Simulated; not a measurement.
# NaCl (001) on SrMoO3(001): work function and capacitance

Wanted: Δφ, ε and EOT of NaCl (001) on SrMoO3(001).

Calculated with an electronic-structure code; plane-wave DFT, PBE-D3(BJ), built-in PAW, in the first sound run; inputs show where later runs differ.

### Step 1. Starting point

The cell holds 15 atoms: 3 Sr, 9 O and 3 Mo. Its edges and angles: a = 3.988 Å, b = 3.988 Å, c = 27.889 Å, α = 90.0°, β = 90.0°, γ = 90.0°. Vacuum lies along c.

### Step 2. The bare metal

The metal alone, strained to the film's lattice, gives the work function from which the change is counted. The dipole correction removes the false field that a one-sided slab makes across the periodic vacuum, so each face gets a flat vacuum level of its own.

input.yaml reads:

```yaml
crystal:
  lattice:
    - [3.98808225, 0.0, 0.0]
    - [0.0, 3.98808225, 0.0]
    - [0.0, 0.0, 27.8889831199]
  atoms:
    - { symbol: Sr, position: [0.0, 0.0, 0.322708073] }
    - { symbol: O, position: [0.5, 0.5, 0.322708073] }
    - { symbol: Mo, position: [0.5, 0.5, 0.3936248438] }
    - { symbol: O, position: [0.0, 0.5, 0.3936248438] }
    - { symbol: O, position: [0.5, 0.0, 0.3936248438] }
    - { symbol: Sr, position: [0.0, 0.0, 0.4645416146] }
    - { symbol: O, position: [0.5, 0.5, 0.4645416146] }
    - { symbol: Mo, position: [0.5, 0.5, 0.5354583854] }
    - { symbol: O, position: [0.0, 0.5, 0.5354583854] }
    - { symbol: O, position: [0.5, 0.0, 0.5354583854] }
    - { symbol: Sr, position: [0.0, 0.0, 0.6063751562] }
    - { symbol: O, position: [0.5, 0.5, 0.6063751562] }
    - { symbol: Mo, position: [0.5, 0.5, 0.677291927] }
    - { symbol: O, position: [0.0, 0.5, 0.677291927] }
    - { symbol: O, position: [0.5, 0.0, 0.677291927] }
kpoints:
  mp_grid: { grid: [8, 8, 1] }
hamiltonian:
  xc: pbe
  dispersion: d3bj
scf:
  occupations: { method: fermi_dirac, width: 0.1 }
  convergence: { dr2_threshold: 1.0e-09 }
efield:
  axis: 3
  dipole_correction: true
  ramp_position: 0.97
  ramp_width: 0.06
relax:
  f_tol: 0.005
  max_steps: 90
  constraints: [{ sites: [0, 1, 2, 3, 4, 5, 6] }]
output:
  write_potential: true
  write_density: true
  volumetric_format: npy
```

Started as:

```
> dft run input.yaml --threads 4 --pin off --max-ram 8192MiB --backend cpu --events-out ev --progress --plain --runs-dir out
```

Numbers of over 12 decimals in the logs are rounded to 6 here.

The program printed:

```text
Engine: dft, x86_64-unknown-linux-gnu
Pseudopotentials: kind: paw
Pseudopotential: Sr, paw, valence charge 10, recommended cutoff 420 eV (normal), Sr.paw
Pseudopotential: O, paw, valence charge 6, recommended cutoff 420 eV (normal), O.paw
Pseudopotential: Mo, paw, valence charge 14, recommended cutoff 420 eV (normal), Mo.paw
Functional definition: PBE
  parameter kappa = 0.804
  parameter beta = 0.066725
  exchange = pbe_x(kappa = kappa, mu = beta*pi^2/3)
  correlation = pbe_c(beta = beta)
Crystal: 15 atoms, lattice volume = 443.569 Å³
Basis set: ecut = 420 eV, 8693 PW (Γ), exchange–correlation on 54×54×384 points (8 copies of the dense FFT grid, shifted against one another)
Bands: 78, of which v1, the nominal top of the filled ones, is band 63 counted from 1 (62 counted from 0)
Symmetry: 8 space group operations
Space group: P4mm (ITA 99), of the structure as read, at distance tolerance 7.6e-5 Å
k-points: 15 of 64
Non-local potential: Sr, projectors of the file, l = 0: 3, l = 1: 2, l = 2: 2
Non-local potential: O, projectors of the file, l = 0: 2, l = 1: 2, l = 2: 1
Non-local potential: Mo, projectors of the file, l = 0: 3, l = 1: 2, l = 2: 2, l = 3: 1
PAW form: soft (Blöchl's): semilocal exchange-correlation on the pseudo side does not see the compensation charge
PAW one-centre angular grid: Sr, 110 points (default); XC on 64 Gauss nodes
PAW one-centre angular grid: O, 110 points (default); XC on 64 Gauss nodes
PAW one-centre angular grid: Mo, 590 points (default); XC on 64 Gauss nodes
Initial density: superposition of atomic densities (neutral atoms: chi_scale 0, normalization atom), corrected by the library's trained network
Initial wavefunctions: pseudopotential atomic-orbital guess
Functional: x = pbe(κ = 0.804, μ = 0.219515), c = pbe(β = 0.066725)
SCF iter   1: F=—  HF=-30622.035139 eV  |F-HF|=—  |Δ(HF+E_count)|=         —  Δρ=4.20e-3  dr2=2.93e-1  ethr=1.77e-3  p=-0.100 e·Å  D=-4.08e-2 V/Å  ΔV_dip=1.14 eV  dr2_dipole=1.52e-1  V_vac-E_F(+/−)=3.08/1.94 eV  ⟨swp⟩=14.1  Hψ=7262  notcnv=0  defer=2
efield: sawtooth ramp at fractional position 0.9700 (set: `efield.ramp_position`, or a place that a band, a saddle search or an elastic batch's reference lends), width 0.0600; the density the first Hamiltonian is built on has a dipole p = -0.100 e·Å; the dipole correction subtracts the counter field D = -4.08e-2 V/Å, which shifts the + side's vacuum level by +1.14 eV against the − side's; the planar-averaged density in the ramp window peaks in size at 2.6e-5 e/Å³
preconditioner: auto → LDOS  [metal: Δε(μ)=0.064 eV  Ē_g=12.214 eV  σ=0.100 eV  W_gap=0.16  n_scr=70 (ndim 8)  ℏωp=17.3 eV  f_vac=0.537  D(μ)=4.54/eV (n_scr^D=12)  β→1.0]
SCF iter   2: F=—  HF=-30622.030503 eV  |F-HF|=—  |Δ(HF+E_count)|=   4.64e-3  Δρ=3.46e-3  dr2=9.01e-2  ethr=2.32e-4  p=-0.076 e·Å  D=-3.10e-2 V/Å  ΔV_dip=0.87 eV  dr2_dipole=9.60e-3  V_vac-E_F(+/−)=2.92/2.05 eV  ⟨swp⟩=2.2  Hψ=1984  notcnv=0  defer=13
SCF iter   3: F=—  HF=-30622.022985 eV  |F-HF|=—  |Δ(HF+E_count)|=   7.52e-3  Δρ=8.50e-4  dr2=3.21e-3  ethr=7.15e-5  p=-0.073 e·Å  D=-2.97e-2 V/Å  ΔV_dip=0.83 eV  dr2_dipole=3.49e-5  V_vac-E_F(+/−)=2.89/2.06 eV  ⟨swp⟩=2.0  Hψ=1858  notcnv=0  defer=13
SCF iter   4: F=—  HF=-30622.022577 eV  |F-HF|=—  |Δ(HF+E_count)|=   4.08e-4  Δρ=1.97e-4  dr2=2.23e-4  ethr=2.55e-6  p=-0.072 e·Å  D=-2.94e-2 V/Å  ΔV_dip=0.82 eV  dr2_dipole=1.04e-4  V_vac-E_F(+/−)=2.89/2.07 eV  ⟨swp⟩=2.0  Hψ=1967  notcnv=0  defer=13
SCF iter   5: F=—  HF=-30622.022673 eV  |F-HF|=—  |Δ(HF+E_count)|=   9.61e-5  Δρ=6.19e-5  dr2=5.63e-5  ethr=1.77e-7  p=-0.070 e·Å  D=-2.86e-2 V/Å  ΔV_dip=0.80 eV  dr2_dipole=1.35e-7  V_vac-E_F(+/−)=2.88/2.08 eV  ⟨swp⟩=2.2  Hψ=1934  notcnv=0  defer=13
SCF iter   6: F=—  HF=-30622.024644 eV  |F-HF|=—  |Δ(HF+E_count)|=   1.97e-3  Δρ=2.50e-5  dr2=1.27e-5  ethr=4.46e-8  p=-0.069 e·Å  D=-2.82e-2 V/Å  ΔV_dip=0.79 eV  dr2_dipole=1.38e-6  V_vac-E_F(+/−)=2.88/2.09 eV  ⟨swp⟩=2.3  Hψ=2091  notcnv=0  defer=13
SCF iter   7: F=—  HF=-30622.024661 eV  |F-HF|=—  |Δ(HF+E_count)|=   1.70e-5  Δρ=2.60e-5  dr2=5.00e-6  ethr=1.01e-8  p=-0.068 e·Å  D=-2.78e-2 V/Å  ΔV_dip=0.77 eV  dr2_dipole=1.70e-6  V_vac-E_F(+/−)=2.88/2.10 eV  ⟨swp⟩=2.7  Hψ=1810  notcnv=0  defer=13
SCF iter   8: F=—  HF=-30622.025427 eV  |F-HF|=—  |Δ(HF+E_count)|=   7.65e-4  Δρ=1.25e-5  dr2=1.01e-6  ethr=3.96e-9  p=-0.067 e·Å  D=-2.75e-2 V/Å  ΔV_dip=0.77 eV  dr2_dipole=3.16e-7  V_vac-E_F(+/−)=2.88/2.11 eV  ⟨swp⟩=2.7  Hψ=1763  notcnv=0  defer=11
SCF iter   9: F=—  HF=-30622.025427 eV  |F-HF|=—  |Δ(HF+E_count)|=   2.84e-7  Δρ=4.75e-6  dr2=1.08e-7  ethr=7.98e-10  p=-0.067 e·Å  D=-2.74e-2 V/Å  ΔV_dip=0.76 eV  dr2_dipole=1.52e-10  V_vac-E_F(+/−)=2.88/2.11 eV  ⟨swp⟩=2.4  Hψ=1816  notcnv=0  defer=11
SCF iter  10: F=—  HF=-30622.025427 eV  |F-HF|=—  |Δ(HF+E_count)|=   1.12e-7  Δρ=1.61e-6  dr2=1.66e-8  ethr=8.57e-11  p=-0.067 e·Å  D=-2.74e-2 V/Å  ΔV_dip=0.76 eV  dr2_dipole=3.41e-10  V_vac-E_F(+/−)=2.88/2.11 eV  ⟨swp⟩=2.5  Hψ=1846  notcnv=0  defer=11
SCF iter  11: F=—  HF=-30622.025427 eV  |F-HF|=—  |Δ(HF+E_count)|=   1.16e-8  Δρ=6.24e-7  dr2=4.31e-9  ethr=1.31e-11  p=-0.067 e·Å  D=-2.74e-2 V/Å  ΔV_dip=0.76 eV  dr2_dipole=1.33e-9  V_vac-E_F(+/−)=2.88/2.11 eV  ⟨swp⟩=2.6  Hψ=1825  notcnv=0  defer=11
SCF iter  12: F=—  HF=-30622.025427 eV  |F-HF|=—  |Δ(HF+E_count)|=   2.25e-9  Δρ=2.57e-7  dr2=1.35e-9  ethr=3.42e-12  p=-0.067 e·Å  D=-2.74e-2 V/Å  ΔV_dip=0.76 eV  dr2_dipole=8.15e-10  V_vac-E_F(+/−)=2.88/2.11 eV  ⟨swp⟩=2.5  Hψ=1650  notcnv=0  defer=11
SCF iter  13: F=-30622.025427 eV  HF=-30622.025427 eV  |F-HF|=7.28e-11  |Δ(HF+E_count)|=  4.15e-10  Δρ=1.11e-7  dr2=1.95e-10  ethr=1.00e-12  p=-0.067 e·Å  D=-2.74e-2 V/Å  ΔV_dip=0.76 eV  dr2_dipole=1.02e-10  V_vac-E_F(+/−)=2.88/2.11 eV  ⟨swp⟩=9.1  Hψ=7448  notcnv=0
WARN: efield: at this solve's end the planar-averaged density reaches 1.12e-5 e/Å³ inside the ramp window [0.9341, 0.0659] (bound 1e-5 e/Å³); the window's nearer edge stands 7.16 Å from this solve's nearest atom along the axis. Its work functions, free energy, forces, stress, dipole, levels and responses can be off, and this figure does not tell by how much. A short vacuum, a low `basis.ecutwfc` or `basis.ecutrho_ratio` and negative occupations (`scf.occupations.method`) can put density there. See the manual's quickstart, § The vacuum guard
SCF 1 converged in 13 iterations: F = -30622.025427 eV  dr2 = 1.95e-10
  greatest PAW one-centre occupation: 0.998 electrons in one spin orbital (limit 2), on the Mo atom at site 7 (counted from 0), in its partial waves of l = 0
[...]
relax step   5: F+E_penalty+E_count = -30622.11962144 eV  Δ(F+E_penalty+E_count) = -1.447e-5 eV  max|allowed force component| = 1.229e-2 eV/Å  Δτ_max = 0.0024 Å  (8 SCF iters, accepted)
SCF iter   1: F=—  HF=-30622.116377 eV  |F-HF|=—  |Δ(HF+E_count)|=         —  Δρ=4.24e-5  dr2=2.01e-5  ethr=1.91e-7  p=-0.076 e·Å  D=-3.10e-2 V/Å  ΔV_dip=0.86 eV  dr2_dipole=3.94e-6  V_vac-E_F(+/−)=2.96/2.10 eV  ⟨swp⟩=2.1  Hψ=1934  notcnv=0  defer=14
efield: sawtooth ramp at fractional position 0.9700 (set: `efield.ramp_position`, or a place that a band, a saddle search or an elastic batch's reference lends), width 0.0600; the density the first Hamiltonian is built on has a dipole p = -0.076 e·Å; the dipole correction subtracts the counter field D = -3.10e-2 V/Å, which shifts the + side's vacuum level by +0.86 eV against the − side's; the planar-averaged density in the ramp window peaks in size at 1.1e-5 e/Å³
preconditioner: auto → LDOS  [metal: Δε(μ)=0.119 eV  Ē_g=12.288 eV  σ=0.100 eV  W_gap=0.28  n_scr=70 (ndim 8)  ℏωp=17.3 eV  f_vac=0.539  D(μ)=4.81/eV (n_scr^D=12)  β→1.0]
SCF iter   2: F=—  HF=-30622.118882 eV  |F-HF|=—  |Δ(HF+E_count)|=   2.50e-3  Δρ=2.99e-5  dr2=9.01e-6  ethr=1.60e-8  p=-0.076 e·Å  D=-3.11e-2 V/Å  ΔV_dip=0.87 eV  dr2_dipole=8.09e-7  V_vac-E_F(+/−)=2.96/2.10 eV  ⟨swp⟩=2.1  Hψ=2313  notcnv=0  defer=14
SCF iter   3: F=—  HF=-30622.119628 eV  |F-HF|=—  |Δ(HF+E_count)|=   7.47e-4  Δρ=7.72e-6  dr2=1.89e-7  ethr=7.15e-9  p=-0.076 e·Å  D=-3.10e-2 V/Å  ΔV_dip=0.87 eV  dr2_dipole=1.25e-9  V_vac-E_F(+/−)=2.96/2.10 eV  ⟨swp⟩=2.0  Hψ=2069  notcnv=0  defer=14
SCF iter   4: F=—  HF=-30622.119628 eV  |F-HF|=—  |Δ(HF+E_count)|=   4.54e-8  Δρ=2.90e-6  dr2=2.85e-8  ethr=1.50e-10  p=-0.076 e·Å  D=-3.10e-2 V/Å  ΔV_dip=0.87 eV  dr2_dipole=2.37e-9  V_vac-E_F(+/−)=2.96/2.10 eV  ⟨swp⟩=2.5  Hψ=2128  notcnv=0  defer=14
SCF iter   5: F=—  HF=-30622.119628 eV  |F-HF|=—  |Δ(HF+E_count)|=   9.81e-9  Δρ=1.24e-6  dr2=7.38e-9  ethr=2.26e-11  p=-0.076 e·Å  D=-3.10e-2 V/Å  ΔV_dip=0.87 eV  dr2_dipole=4.27e-10  V_vac-E_F(+/−)=2.96/2.10 eV  ⟨swp⟩=2.0  Hψ=1875  notcnv=0  defer=14
SCF iter   6: F=-30622.119628 eV  HF=-30622.119628 eV  |F-HF|=7.64e-11  |Δ(HF+E_count)|=  7.53e-10  Δρ=1.99e-7  dr2=1.46e-10  ethr=1.00e-12  p=-0.076 e·Å  D=-3.10e-2 V/Å  ΔV_dip=0.87 eV  dr2_dipole=1.77e-11  V_vac-E_F(+/−)=2.96/2.10 eV  ⟨swp⟩=7.8  Hψ=8391  notcnv=0
WARN: efield: at this solve's end the planar-averaged density reaches 1.14e-5 e/Å³ inside the ramp window [0.9341, 0.0659] (bound 1e-5 e/Å³); the window's nearer edge stands 7.16 Å from this solve's nearest atom along the axis. Its work functions, free energy, forces, stress, dipole, levels and responses can be off, and this figure does not tell by how much. A short vacuum, a low `basis.ecutwfc` or `basis.ecutrho_ratio` and negative occupations (`scf.occupations.method`) can put density there. See the manual's quickstart, § The vacuum guard
SCF 6 converged in 6 iterations: F = -30622.119628 eV  dr2 = 1.46e-10
relax step   6: F+E_penalty+E_count = -30622.11962828 eV  Δ(F+E_penalty+E_count) = -6.846e-6 eV  max|allowed force component| = 2.804e-3 eV/Å  Δτ_max = 0.0006 Å  (6 SCF iters, accepted)
NSCF: frozen V_eff on 15 k-points
the band table was solved once a step of the walk had ended and its energy, with any forces and stress, was formed, with the checks that follow a solve (6197 applications of the Hamiltonian). They found nothing against the state; the energy, forces and stress were not computed again (output.eigenvalues in the input reference)
WARN: The output density's exchange-correlation potential varies sharply where the density is thin. Do not read a vacuum level from v_tot or v_xc, or from such a field of the output density. On a cell that repeats whose density bears no net charge and no dipole along the vacuum's axis use v_es (v_loc + v_h of the components); under efield.dipole_correction with no amplitude use v_es + v_field, which holds any externa [...]
SCF converged after 6 iterations
Free energy (F): -30622.119628 eV
Harris-Foulkes:  -30622.119628 eV  (|F-HF|=7.64e-11)
Internal energy: -30621.948897 eV  (E = F + TS)
E sigma→0 (E₀):  -30622.034263 eV
Entropy (-TS):   -0.170731 eV (-11.382 meV/atom)
Fermi energy:    4.439928 eV
Dipole field:    D = -0.031038 V/Å  (p = -0.076085 e·Å, saw-weighted, corrected)
Work function:   Φ+ = 2.9626 eV   Φ− = 2.0969 eV
Levels:          The Fermi level and band energies are counted from a zero that moves with the ramp; work functions are not
Vacuum region:   at the solve's end the planar-averaged density reaches 1.14e-5 e/Å³ inside the ramp window [0.9341, 0.0659] (bound 1e-5 e/Å³)
--- Per-component energies (eV) ---
  E_band       = -1682.385552
  E_kinetic    = 3632.138510
  E_local      = -149374.087975  (includes V_loc(G=0)·N_el)
  E_nonlocal   = 1462.353783
  E_hartree    = 72743.948103
  E_xc         = -1734.481136
  E_vxc        = -2020.563171  (∫ρ·V_xc dr)
  E_paw        = -19107.594714  (= ΣΔE_a)
  E_vpaw       = -871.032161  (= ΣTr[D̂ρ^β])
  E_aug_tail   = 0.022126  (compensation charges beyond the density's cutoff)
  E_efield     = 0.001181  (sawtooth field / dipole correction)
  E_vefield    = 0.886260  (∫n·V_field dr)
  E_ewald      = 61758.861041
  E_disp       = -3.109817  (pairwise vdW)
  E_smearing   = -0.170731  (= −TS)
  E_closure    = -0.000000  (closes the sum)
  Σ components = -30622.119628   (vs F -30622.119628, Δ=0.00e0)
--- Forces (eV/Å), atoms counted from 1 ---
  atom   1  Sr     0.00000000     0.00000000     0.88365488
  atom   2  O     -0.00000000     0.00000000    -0.97270887
  atom   3  Mo    -0.00000000     0.00000000    -0.22699437
  atom   4  O      0.00000000     0.00000000    -0.02456505
  atom   5  O      0.00000000     0.00000000    -0.02456505
  atom   6  Sr    -0.00000000     0.00000000     0.13581872
  atom   7  O     -0.00000000     0.00000000     0.22844027
  atom   8  Mo    -0.00000000     0.00000000     0.00280402
  atom   9  O      0.00000000     0.00000000    -0.00006454
  atom  10  O     -0.00000000     0.00000000    -0.00006454
  atom  11  Sr     0.00000000     0.00000000     0.00026418
  atom  12  O      0.00000000     0.00000000    -0.00165209
  atom  13  Mo     0.00000000     0.00000000     0.00057243
  atom  14  O      0.00000000     0.00000000    -0.00049911
  atom  15  O      0.00000000     0.00000000    -0.00049911
  max |Σ_I F_I| component: 5.82e-5 eV/Å
--- Band table (eV; the first three rows and the last of 15) ---
  k-point 0: bands = [... 59 lower, 0.8954, 2.5495, 2.6598, 2.9264, 2.9264, 2.9708, 3.9786, 3.9786, ... 11 higher]
  k-point 1: bands = [... 59 lower, 0.7690, 2.9201, 3.0311, 3.1093, 3.2573, 3.4395, 3.9921, 4.0708, ... 11 higher]
  k-point 2: bands = [... 59 lower, 0.8875, 2.9746, 3.9408, 3.9430, 4.0396, 4.0846, 4.3411, 4.4922, ... 11 higher]
  k-point 14: bands = [... 59 lower, 1.6685, 5.2691, 5.2691, 5.6437, 5.6437, 5.8943, 5.9400, 6.0384, ... 11 higher]
--- Relaxed structure (6 steps of the walk, 6 accepted, 0 SCFs on fresh bases) ---
  F+E_penalty+E_count = -30622.11962828 eV   max|allowed force component| = 2.804e-3 eV/Å
  atoms:
    - { symbol: Sr, position: [0.0, 0.0, 0.322708073] }
    - { symbol: O, position: [0.5, 0.5, 0.322708073] }
    - { symbol: Mo, position: [0.5, 0.5, 0.3936248438] }
    - { symbol: O, position: [0.0, 0.5, 0.3936248438] }
    - { symbol: O, position: [0.5, 0.0, 0.3936248438] }
    - { symbol: Sr, position: [0.0, 0.0, 0.4645416146] }
    - { symbol: O, position: [0.5, 0.5, 0.4645416146] }
    - { symbol: Mo, position: [0.5, 0.5, 0.534390] }
    - { symbol: O, position: [0, 0.5, 0.534585] }
    - { symbol: O, position: [0.5, 0.0, 0.534585] }
    - { symbol: Sr, position: [0, 0.0, 0.610459] }
    - { symbol: O, position: [0.5, 0.5, 0.605379] }
    - { symbol: Mo, position: [0.5, 0.5, 0.674354] }
    - { symbol: O, position: [0, 0.5, 0.676380] }
    - { symbol: O, position: [0.5, 0.0, 0.676380] }
```

Elapsed: 3.3 min, on 4 threads of Intel Xeon at 2.50GHz (Skylake/Cascade Lake), shared host; peak memory 1.2 GiB; 9.2 min of CPU time.

This run has no spin polarisation, although Mo can carry a moment.

Relaxation path:

```
step  energy less that of the first step (eV)  largest force component (eV/Å)
   1                                   0.0000                          1.7965
   2                                  -0.0672                          0.4484
   3                                  -0.0939                          0.0582
   4                                  -0.0942                          0.0096
   5                                  -0.0942                          0.0123
   6                                  -0.0942                          0.0028
```

Forces are held to the 8 operations that the run works with; a distortion that breaks them can't arise in this run.

The atoms that moved most (Å):

```
atom     dx     dy      dz  length
Sr11  0.000  0.000   0.114   0.114
Mo13  0.000  0.000  -0.082   0.082
 Mo8  0.000  0.000  -0.030   0.030
 O12  0.000  0.000  -0.028   0.028
 O14  0.000  0.000  -0.025   0.025
 O15  0.000  0.000  -0.025   0.025
 O10  0.000  0.000  -0.024   0.024
  O9  0.000  0.000  -0.024   0.024
```

Numbers from this step:

| Property | Result |
| --- | --- |
| energy at zero smearing | -30622.0343 eV |
| work function, upper face | 2.963 eV |
| work function, lower face | 2.097 eV |
| dipole along the normal | -0.07608 e·Å |
| step between the vacuum levels | 0.8658 eV |

Running mean over 3.956 and then 2.82 Å of the planar mean; the ramp of the sawtooth is left out. The electron's electrostatic potential energy less the Fermi level by z:

```
z (Å)  electron's electrostatic potential energy less the Fermi level (eV)
  3.5                                                                 2.05
  4.0                                                                 2.01
  4.5                                                                 1.94
  5.0                                                                 1.80
  5.5                                                                 1.48
  6.0                                                                0.767
  6.5                                                               -0.232
  7.0                                                                -1.34
  7.5                                                                -2.63
  8.0                                                                -4.21
  8.5                                                                -5.78
  9.0                                                                -7.03
  9.5                                                                -8.06
 10.0                                                                -8.97
 10.5                                                                -9.59
 11.0                                                                -9.84
 11.5                                                                -9.91
 12.0                                                                -9.95
 12.5                                                                -9.95
 13.0                                                                -9.92
 13.5                                                                -9.85
 14.0                                                                -9.76
 14.5                                                                -9.70
 15.0                                                                -9.67
 15.5                                                                -9.68
 16.0                                                                -9.70
 16.5                                                                -9.72
 17.0                                                                -9.64
 17.5                                                                -9.28
 18.0                                                                -8.49
 18.5                                                                -7.38
 19.0                                                                -6.11
 19.5                                                                -4.57
 20.0                                                                -2.75
 20.5                                                                -1.04
 21.0                                                                0.286
 21.5                                                                 1.39
 22.0                                                                 2.27
 22.5                                                                 2.78
 23.0                                                                 2.92
 23.5                                                                 2.95
 24.0                                                                 2.96
 24.5                                                                 2.96
```

The relaxation took 6 steps and lowered the energy by 0.094 eV; the largest force on the free atoms ends at 0.0028 eV/Å.

The work function of the upper face is 2.96 eV.

[end of part 1 of 7]

[Logs are printed without paths, hosts, clocks, repeated set-up lines and the standing remarks that a program may print on its own settings, such as how far it seeks lower states.]

[Hosts, paths, dates, database ids (printed as entryN), source tags and the programs' standing remarks are cut or masked in the printed files.]

[Maps of the electrostatic potential energy from the program leave out the sawtooth potential of an applied field or a dipole correction, so their vacuum need not be flat; planar profiles and work functions include it.]
